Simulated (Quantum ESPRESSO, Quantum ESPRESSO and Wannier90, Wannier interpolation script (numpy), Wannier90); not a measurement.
## Hall response of films of growing thickness, starting from Pt

Aim: see how the sheet conductances change as layers are added, starting from Pt.

Method: PBE, plane waves, spinors with spin–orbit coupling; Wannier interpolation, in Quantum ESPRESSO and Wannier90.

## (1) The starting structure

The cell holds 1 atom: 1 Pt. Its edges and angles: a = 2.774 Å, b = 2.774 Å, c = 12.000 Å, α = 90.0°, β = 90.0°, γ = 120.0°. free film on the lattice of the heavy metal, layer spacings from the volumes of the elements, unrelaxed, 12 A of vacuum. Vacuum lies along c.

 

## (2) Self-consistent run, Quantum ESPRESSO

A spin Hall current needs spin–orbit coupling here, so the states are spinors from the start. The run fixes the density and the energy scale for the windows of the Wannier step.

scf.in

```
&control
  calculation = 'scf', prefix = 'w', outdir = './tmp', pseudo_dir = './pseudo'
/
&system
  ibrav = 0, nat = 1, ntyp = 1
  ecutwfc = 63
  occupations = 'smearing', smearing = 'fd', degauss = 0.003675
  nbnd = 29
  noncolin = .true., lspinorb = .true.
/
&electrons
  conv_thr = 1e-09, mixing_beta = 0.4, mixing_mode = 'plain', electron_maxstep = 100
/
CELL_PARAMETERS angstrom
 2.77436746 0.00000000 0.00000000
 -1.38718373 2.40267270 0.00000000
 0.00000000 0.00000000 12.00000000
ATOMIC_SPECIES
 Pt 1.0 Pt.upf
ATOMIC_POSITIONS crystal
 Pt 0.00000000 0.00000000 0.50000000
K_POINTS automatic
 7 7 1 0 0 0
```

Launch:

```bash
OMP_NUM_THREADS=1 mpirun -n 8 pw.x -nk 8 -in scf.in > scf.out
```

What it wrote:

```text
[excerpt: banner, timings and solver notes left out]
Program PWSCF v.7.5 starts
     bravais-lattice index     =            0
     lattice parameter (alat)  =       5.2428  a.u.
     unit-cell volume          =     539.8044 (a.u.)^3
     number of atoms/cell      =            1
     number of atomic types    =            1
     number of electrons       =        18.00
     number of Kohn-Sham states=           29
[...]
Called by electrons:
     Called by c_bands:
     Called by *egterg:
     Called by h_psi:
                                        0.00s GPU  (      37 calls)
     General routines
     Parallel routines
=------------------------------------------------------------------------------=
   JOB DONE.
=------------------------------------------------------------------------------=
=------------------------------------------------------------------------------=
   JOB DONE.
=------------------------------------------------------------------------------=
[key lines of the parts left out:]
!    total energy              =    -261.54771692 Ry
the Fermi energy is    -0.8443 ev
convergence has been achieved in   9 iterations
```

Wall time 6.8 s (8 MPI ranks of Arm Neoverse V1, shared host); 54 s of CPU time.

Numbers from this step:

```
Fermi energy : -0.8443 eV
```

The run, held to time reversal, converged; its Fermi energy lies at -0.84 eV on this program's zero.

## (3) States on the Wannier mesh

This interface needs every point of a uniform mesh, without symmetry, and many empty states for the outer window.

nscf.in

```
&control
  calculation = 'nscf', prefix = 'w', outdir = './tmp', pseudo_dir = './pseudo', verbosity = 'low'
/
&system
  ibrav = 0, nat = 1, ntyp = 1
  ecutwfc = 63
  occupations = 'smearing', smearing = 'fd', degauss = 0.003675
  nbnd = 89
  noncolin = .true., lspinorb = .true.
  nosym = .true., noinv = .true.
/
&electrons
  conv_thr = 1e-09, mixing_beta = 0.4, mixing_mode = 'plain', electron_maxstep = 100, diago_full_acc = .true.
/
CELL_PARAMETERS angstrom
 2.77436746 0.00000000 0.00000000
 -1.38718373 2.40267270 0.00000000
 0.00000000 0.00000000 12.00000000
ATOMIC_SPECIES
 Pt 1.0 Pt.upf
ATOMIC_POSITIONS crystal
 Pt 0.00000000 0.00000000 0.50000000
K_POINTS crystal
25
 0.0000000000 0.0000000000 0.0000000000 0.04000000
 0.0000000000 0.2000000000 0.0000000000 0.04000000
 0.0000000000 0.4000000000 0.0000000000 0.04000000
 ... (the rest of the uniform mesh)
```

Launch:

```bash
OMP_NUM_THREADS=1 mpirun -n 8 pw.x -nk 8 -in nscf.in > nscf.out
```

What it wrote:

```text
[excerpt: banner, timings and solver notes left out]
[banner, memory and clock lines left out]
     bravais-lattice index     =            0
     lattice parameter (alat)  =       5.2428  a.u.
     unit-cell volume          =     539.8044 (a.u.)^3
     number of atoms/cell      =            1
     number of atomic types    =            1
     number of electrons       =        18.00
     number of Kohn-Sham states=           89
     kinetic-energy cutoff     =      63.0000  Ry
     charge density cutoff     =     252.0000  Ry
[...]
24.4355  24.4355  24.5727  24.5727  25.3950  25.3950  25.8722  25.8722
    26.3123  26.3123  27.7208  27.7208  29.3116  29.3116  30.0940  30.0940
    30.1877  30.1877  31.3942  31.3942  31.6254  31.6254  32.8374  32.8374
    32.9023  32.9023  33.3236  33.3236  33.5581  33.5581  34.6197  34.6197
    34.9460
     the Fermi energy is    -0.5707 ev
     (compare with:    -0.8443 eV, computed in scf)
     XML data file, pseudopotentials, collected wavefunctions
                                        0.00s GPU  (     291 calls)
                                        0.00s GPU  (     291 calls)
```

The job ended after 81 s (8 MPI ranks).

## (4) The interface to Wannier90

Overlaps between neighbouring points give spreads and the position operator; the spin matrices serve the spin current.

pw2wan.in

```
&inputpp
  outdir = './tmp', prefix = 'w', seedname = 'w'
  write_mmn = .true., write_amn = .true., write_spn = .true., spn_formatted = .true.
/
```

Launch:

```bash
OMP_NUM_THREADS=1 mpirun -n 8 pw2wannier90.x -in pw2wan.in > pw2wannier90.out
```

What it wrote:

```text
[excerpt: banner, timings and solver notes left out]
[banner, memory and clock lines left out]
     Reading nscf_save data
     ./tmp/w.save/
     IMPORTANT: XC functional enforced from input :
     Exchange-correlation= PBE
                           (   1   4   3   4   0   0   0)
     Any further DFT definition will be discarded
     Please, verify this is what you really want
     Reading collected, re-writing distributed wavefunctions
      Spin CASE ( non-collinear )
  Wannier mode is: standalone
  -----------------
  *** Reading nnkp
  -----------------
[...]
0.000000    0.000000    2.162655  1  1  1    1.000000
[... cut ...]
  *** Compute  A projections
  Number of local k points =       25
  AMN calculated
  ---------------
  *** Compute  M
  ---------------
  Number of local k points =       25
  MMN calculated
  ------------------
  *** Compute  Spin
  ------------------
  Number of local k points =       25
  SPIN calculated
  *** Orbital terms are not computed
  *** SHC terms are not computed
  ----------------
  *** Write bands
  ----------------
  *** Plot info is not printed
  *** Parity info is not printed
  ------------
  *** Stop pp
  ------------
     Internal routines:
     Internal routines:
```

Run time: 11 s. Hardware: 8 MPI ranks.

## (5) Wannier90

The subspace is chosen for smoothness across the zone with the frozen states kept; with no localisation steps the functions are the projections of the trial orbitals on that subspace.

w.win

```
num_wann = 18
num_bands = 81
exclude_bands = 1-8
dis_win_max = 33.68
dis_froz_max = 1.16
dis_num_iter = 100
dis_conv_tol = 1e-7
dis_mix_ratio = 0.8
num_iter = 0
conv_tol = 1e-6
conv_window = 4
num_print_cycles = 50
guiding_centres = true
spinors = true
spn_formatted = true
write_u_matrices = true
begin projections
f=0.000000,0.000000,0.500000:s;p;d
end projections
begin unit_cell_cart
ang
 2.77436746 0.00000000 0.00000000
 -1.38718373 2.40267270 0.00000000
 0.00000000 0.00000000 12.00000000
end unit_cell_cart
begin atoms_frac
Pt 0.00000000 0.00000000 0.50000000
end atoms_frac
mp_grid = 5 5 1
begin kpoints
 0.0000000000 0.0000000000 0.0000000000
 0.0000000000 0.2000000000 0.0000000000
 0.0000000000 0.4000000000 0.0000000000
 ... (the rest of the uniform mesh)
end kpoints
```

Launch:

```bash
OMP_NUM_THREADS=1 mpirun -n 8 wannier90.x w > wannier90.out
```

What it wrote:

```text
[excerpt: banners, tables of k-points and intermediate centres left out]
                                    SYSTEM
                                    ------
                              Lattice Vectors (Ang)
                    a_1     2.774367   0.000000   0.000000
                    a_2    -1.387184   2.402673   0.000000
                    a_3     0.000000   0.000000  12.000000
                   Unit Cell Volume:      79.99076  (Ang^3)
                        Reciprocal-Space Vectors (Ang^-1)
                    b_1     2.264727   1.307541  -0.000000
[...]
 All done: wannier90 exiting
```

Wannier90's subspace iteration was stopped at its cap, which is common practice; the check of the interpolation is the first test of the model.

Read from the output:

```
gauge-invariant spread : 15.07 Å²
diagonal spread        : 0.001256 Å²
off-diagonal spread    : 10.30 Å²
total spread           : 25.37 Å²
```

Interpolated by postw90 (geninterp) along a path through the zone, the model misses the run's bands near the Fermi energy by 6.2 meV r.m.s. (31 meV at most).

## (6) Sums over the zone

Now the model is summed over the zone. Several meshes show the convergence; the finer ones use the symmetry of the state to skip equivalent points.

A script takes Wannier90's subspace and gauge as they are, with no iterations of its own, and reads the exact spin matrices. Pairs of states closer than 0.02 eV are damped in the spin and orbital sums (the key broadening serves the optics alone). Meshes are rounded to multiples of the Wannier mesh, and the results are averaged over the point group, which imposes its zeros and equalities. The key l_leaves_out drops the listed p shells from the orbital operator. The cell holds 12.0 Å along the normal, vacuum included. Logs give S/cm of that cell; tables and results give the sheet's conductance, and components with a current or field along the normal have no meaning.

berry.in

```
seed = w
model = wannier90
reduce_mesh = true
fermi_energy = -0.84429
temperature = 300
threads = 8
electrons = 10
meshes = 70 70 1  145 145 1  220 220 1
outer_window = -7.56 33.68
frozen_window = -7.56 1.16
l_leaves_out = 2  # p shells of the metals
broadening = 0.2
```

Launch:

```bash
python berry.py berry.in
```

What it wrote:

```text
Wannier interpolation of Berry-phase quantities

 bands 81, functions 18, k-points 25 (5 5 1), neighbours 8
 states in the outer window: 72 to 80; frozen: 10 to 12
 subspace: Omega_I = 15.0709 A^2 [...]; least singular value of the projections 1.27e-01; [...]; share on the trial orbitals 0.9926
 total spread 25.3696 A^2
   n      centre (A)                     spread (A^2)
   1    0.0000    0.0000    6.0000     1.9142
   2    0.0000    0.0000    6.0000     1.9142
   3    0.0000    0.0000    6.0000     1.9578
   4    0.0000    0.0000    6.0000     1.9578
   5    0.0000    0.0000    6.0000     2.2641
   6    0.0000    0.0000    6.0000     2.2641
[...]
sums are averaged over 48 operations of the point group (24 with time reversal)
 Fermi level of the model for 10 electrons at 300 K: -0.8031 eV (+41 meV from the typed one)
 model ready after 1 s

 anomalous Hall conductivity at the Fermi level (S/cm)
   mesh            T = 0: yz          zx          xy    |  T: yz          zx          xy       seconds   points summed
   70   70    1          0.0         0.0         0.0  |         0.0         0.0         0.0       0.5      4900
  145  145    1          0.0         0.0         0.0  |         0.0         0.0         0.0       0.3      2125
  220  220    1          0.0         0.0         0.0  |         0.0         0.0         0.0       0.5      4600
 mesh 70 70 1: spin Hall z:xy x:yz y:zx     823.6       5.0       7.1; orbital    1095.5    -253.3    -175.4; Nernst   0.000   0.000   0.000
 mesh 145 145 1: spin Hall z:xy x:yz y:zx     823.4       5.0       7.3; orbital    1094.4    -253.3    -176.4; Nernst   0.000   0.000   0.000
 mesh 220 220 1: spin Hall z:xy x:yz y:zx     823.4       5.0       7.3; orbital    1094.5    -253.3    -176.6; Nernst   0.000   0.000   0.000
 largest part removed by the averaging on the shifted mesh 70 70 1 (noise of model and mesh): ahc 0, shc 0, ohc 0

 at the Fermi level, T = 300 K: states below 10.000, density of states 3.142 /eV a cell
[...]
plasma energies xx yy zz (eV):    3.688    3.688    0.000
[...]
spin Hall conductivity ((hbar/e) S/cm); rows current, columns field
   x         0.0        0.0        0.0
             0.0        0.0        5.0
             0.0       -7.3        0.0
   y         0.0        0.0       -5.0
             0.0        0.0        0.0
             7.3        0.0        0.0
   z         0.0      823.4        0.0
          -823.4        0.0        0.0
             0.0        0.0        0.0
 orbital (atom-centred) Hall conductivity ((hbar/e) S/cm); rows current, columns field
   x         0.0        0.0        0.0
             0.0        0.0     -253.3
             0.0      176.6        0.0
   y         0.0        0.0      253.3
             0.0        0.0        0.0
          -176.6        0.0        0.0
   z         0.0     1094.5        0.0
         -1094.5        0.0        0.0
             0.0        0.0        0.0
[...]
done after 2 s
```

Run time: 2.6 s. Hardware: 8 threads; peak memory 0.16 GiB; 11 s of CPU time.

Counting electrons on the dense mesh moves the Fermi energy by +41 meV from the typed one; the mesh and smearing of the self-consistent run and the miss of the model all enter. All sums of the script use the moved value.

The model follows the run's bands within 1.5 eV of the Fermi energy to 6.2 meV r.m.s. and 31 meV at worst, inside the 50 and 400 meV that were set as limits.

On the meshes from coarse to fine the spin Hall component z:xy at 300 K reads 2.551, 2.551 and 2.551 (hbar/e) e²/h. The last step changes it by under 1 %, so at the Fermi energy the sum has settled for this model.

T = 300 K, mesh [220, 220, 1]. Table of spin Hall conductivity, z:xy by shift of the Fermi energy, zero at the neutral filling:

| shift of the Fermi energy (eV) | spin Hall conductivity, z:xy ((hbar/e) e²/h) |
| --- | --- |
| -1.50 | -0.169 |
| -1.35 | -0.002 |
| -1.20 | 0.16 |
| -1.05 | -0.024 |
| -0.95 | 0.324 |
| -0.80 | 1.19 |
| -0.65 | 1.95 |
| -0.50 | 2.89 |
| -0.35 | 3.77 |
| -0.20 | 3.62 |
| -0.05 | 2.85 |
| 0.00 | 2.55 |
| 0.05 | 2.29 |
| 0.20 | 1.71 |
| 0.35 | 1.38 |
| 0.50 | 1.44 |
| 0.65 | 1.62 |
| 0.80 | 1.71 |
| 0.95 | 1.61 |
| 1.05 | 1.49 |
| 1.20 | 1.23 |
| 1.35 | 0.992 |
| 1.50 | 0.809 |

## (7) The state with spin–orbit coupling, Quantum ESPRESSO

The next member (2 layers of Pt) is run with the same steps, on meshes that follow the cell.

scf.in

```
&control
  calculation = 'scf', prefix = 'w', outdir = './tmp', pseudo_dir = './pseudo'
/
&system
  ibrav = 0, nat = 2, ntyp = 1
  ecutwfc = 63
  occupations = 'smearing', smearing = 'fd', degauss = 0.003675
  nbnd = 55
  noncolin = .true., lspinorb = .true.
/
&electrons
  conv_thr = 1e-09, mixing_beta = 0.4, mixing_mode = 'plain', electron_maxstep = 100
/
CELL_PARAMETERS angstrom
 2.77436746 0.00000000 0.00000000
 -1.38718373 2.40267270 0.00000000
 0.00000000 0.00000000 14.26500000
ATOMIC_SPECIES
 Pt 1.0 Pt.upf
ATOMIC_POSITIONS crystal
 Pt 0.00000000 0.00000000 0.42060072
 Pt 0.33333333 0.66666667 0.57939928
K_POINTS automatic
 7 7 1 0 0 0
```

Launch:

```bash
OMP_NUM_THREADS=1 mpirun -n 8 pw.x -nk 8 -in scf.in > scf.out
```

What it wrote:

```text
[excerpt: banner, timings and solver notes left out]
[banner, memory and clock lines left out]
     bravais-lattice index     =            0
     lattice parameter (alat)  =       5.2428  a.u.
     unit-cell volume          =     641.6925 (a.u.)^3
     number of atoms/cell      =            2
     number of atomic types    =            1
     number of electrons       =        36.00
     number of Kohn-Sham states=           55
[...]
The total energy is F=E-TS. E is the sum of the following terms:
     one-electron contribution =   -1651.72363231 Ry
     hartree contribution      =     824.51197770 Ry
     xc contribution           =     -95.19188098 Ry
     ewald contribution        =     399.25065746 Ry
     convergence has been achieved in  13 iterations
     XML data file, charge density, pseudopotentials, collected wavefunctions
                                        0.00s GPU  (      56 calls)
                                        0.00s GPU  (      56 calls)
[key lines of the parts left out:]
!    total energy              =    -523.15638101 Ry
the Fermi energy is     3.6744 ev
```

Wall time 21 s (8 MPI ranks).

Read from the output:

- Fermi energy: 3.674 eV

The run, held to time reversal, converged; its Fermi energy lies at 3.67 eV on this program's zero.

## (8) Wannier90

Wannier90 is run for this member, with no localisation steps.

w.win: that of step 5 with these lines changed.

```diff
@@ -1,6 +1,6 @@
-num_wann = 18
-num_bands = 81
-exclude_bands = 1-8
-dis_win_max = 33.68
-dis_froz_max = 1.16
+num_wann = 36
+num_bands = 160
+exclude_bands = 1-16
+dis_win_max = 46.26
+dis_froz_max = 5.67
 dis_num_iter = 100
@@ -17,3 +17,4 @@
 begin projections
-f=0.000000,0.000000,0.500000:s;p;d
+f=0.000000,0.000000,0.420601:s;p;d
+f=0.333333,0.666667,0.579399:s;p;d
 end projections
@@ -23,6 +24,7 @@
  -1.38718373 2.40267270 0.00000000
- 0.00000000 0.00000000 12.00000000
+ 0.00000000 0.00000000 14.26500000
 end unit_cell_cart
 begin atoms_frac
-Pt 0.00000000 0.00000000 0.50000000
+Pt 0.00000000 0.00000000 0.42060072
+Pt 0.33333333 0.66666667 0.57939928
 end atoms_frac
```

Launch:

```bash
OMP_NUM_THREADS=1 mpirun -n 8 wannier90.x w > wannier90.out
```

What it wrote:

```text
[excerpt: banners, tables of k-points and intermediate centres left out]
                                    SYSTEM
                                    ------
                              Lattice Vectors (Ang)
                    a_1     2.774367   0.000000   0.000000
                    a_2    -1.387184   2.402673   0.000000
                    a_3     0.000000   0.000000  14.265000
                   Unit Cell Volume:      95.08902  (Ang^3)
                        Reciprocal-Space Vectors (Ang^-1)
                    b_1     2.264727   1.307541  -0.000000
[...]
 All done: wannier90 exiting
```

Wannier90's subspace iteration was stopped at its cap, which is common practice; the check of the interpolation is the first test of the model.

Read from the output:

* gauge-invariant spread: 27.81 Å²
* diagonal spread: 0.01493 Å²
* off-diagonal spread: 19.31 Å²
* total spread: 47.14 Å²

Interpolated by postw90 (geninterp) along a path through the zone, the model misses the run's bands near the Fermi energy by 28 meV r.m.s. (188 meV at most).

(Continued in part 2 of 2.)

[Logs and program files are shortened in this print: banners, set-up blocks, solver, clock and traceback lines can be left out without a mark of their own.]

[Logs are printed without paths, hosts, clocks, repeated set-up lines and the standing remarks that a program may print on its own settings, such as how far it seeks lower states.]

[Hosts, paths, dates, database ids (printed as entryN), source tags and the programs' standing remarks are cut or masked in the printed files.]

[Where a cell is said to come from a database of computed structures, the database is the Materials Project.]

[Lattice constants of own cells that a recipe calls measured were typed without a cited source.]
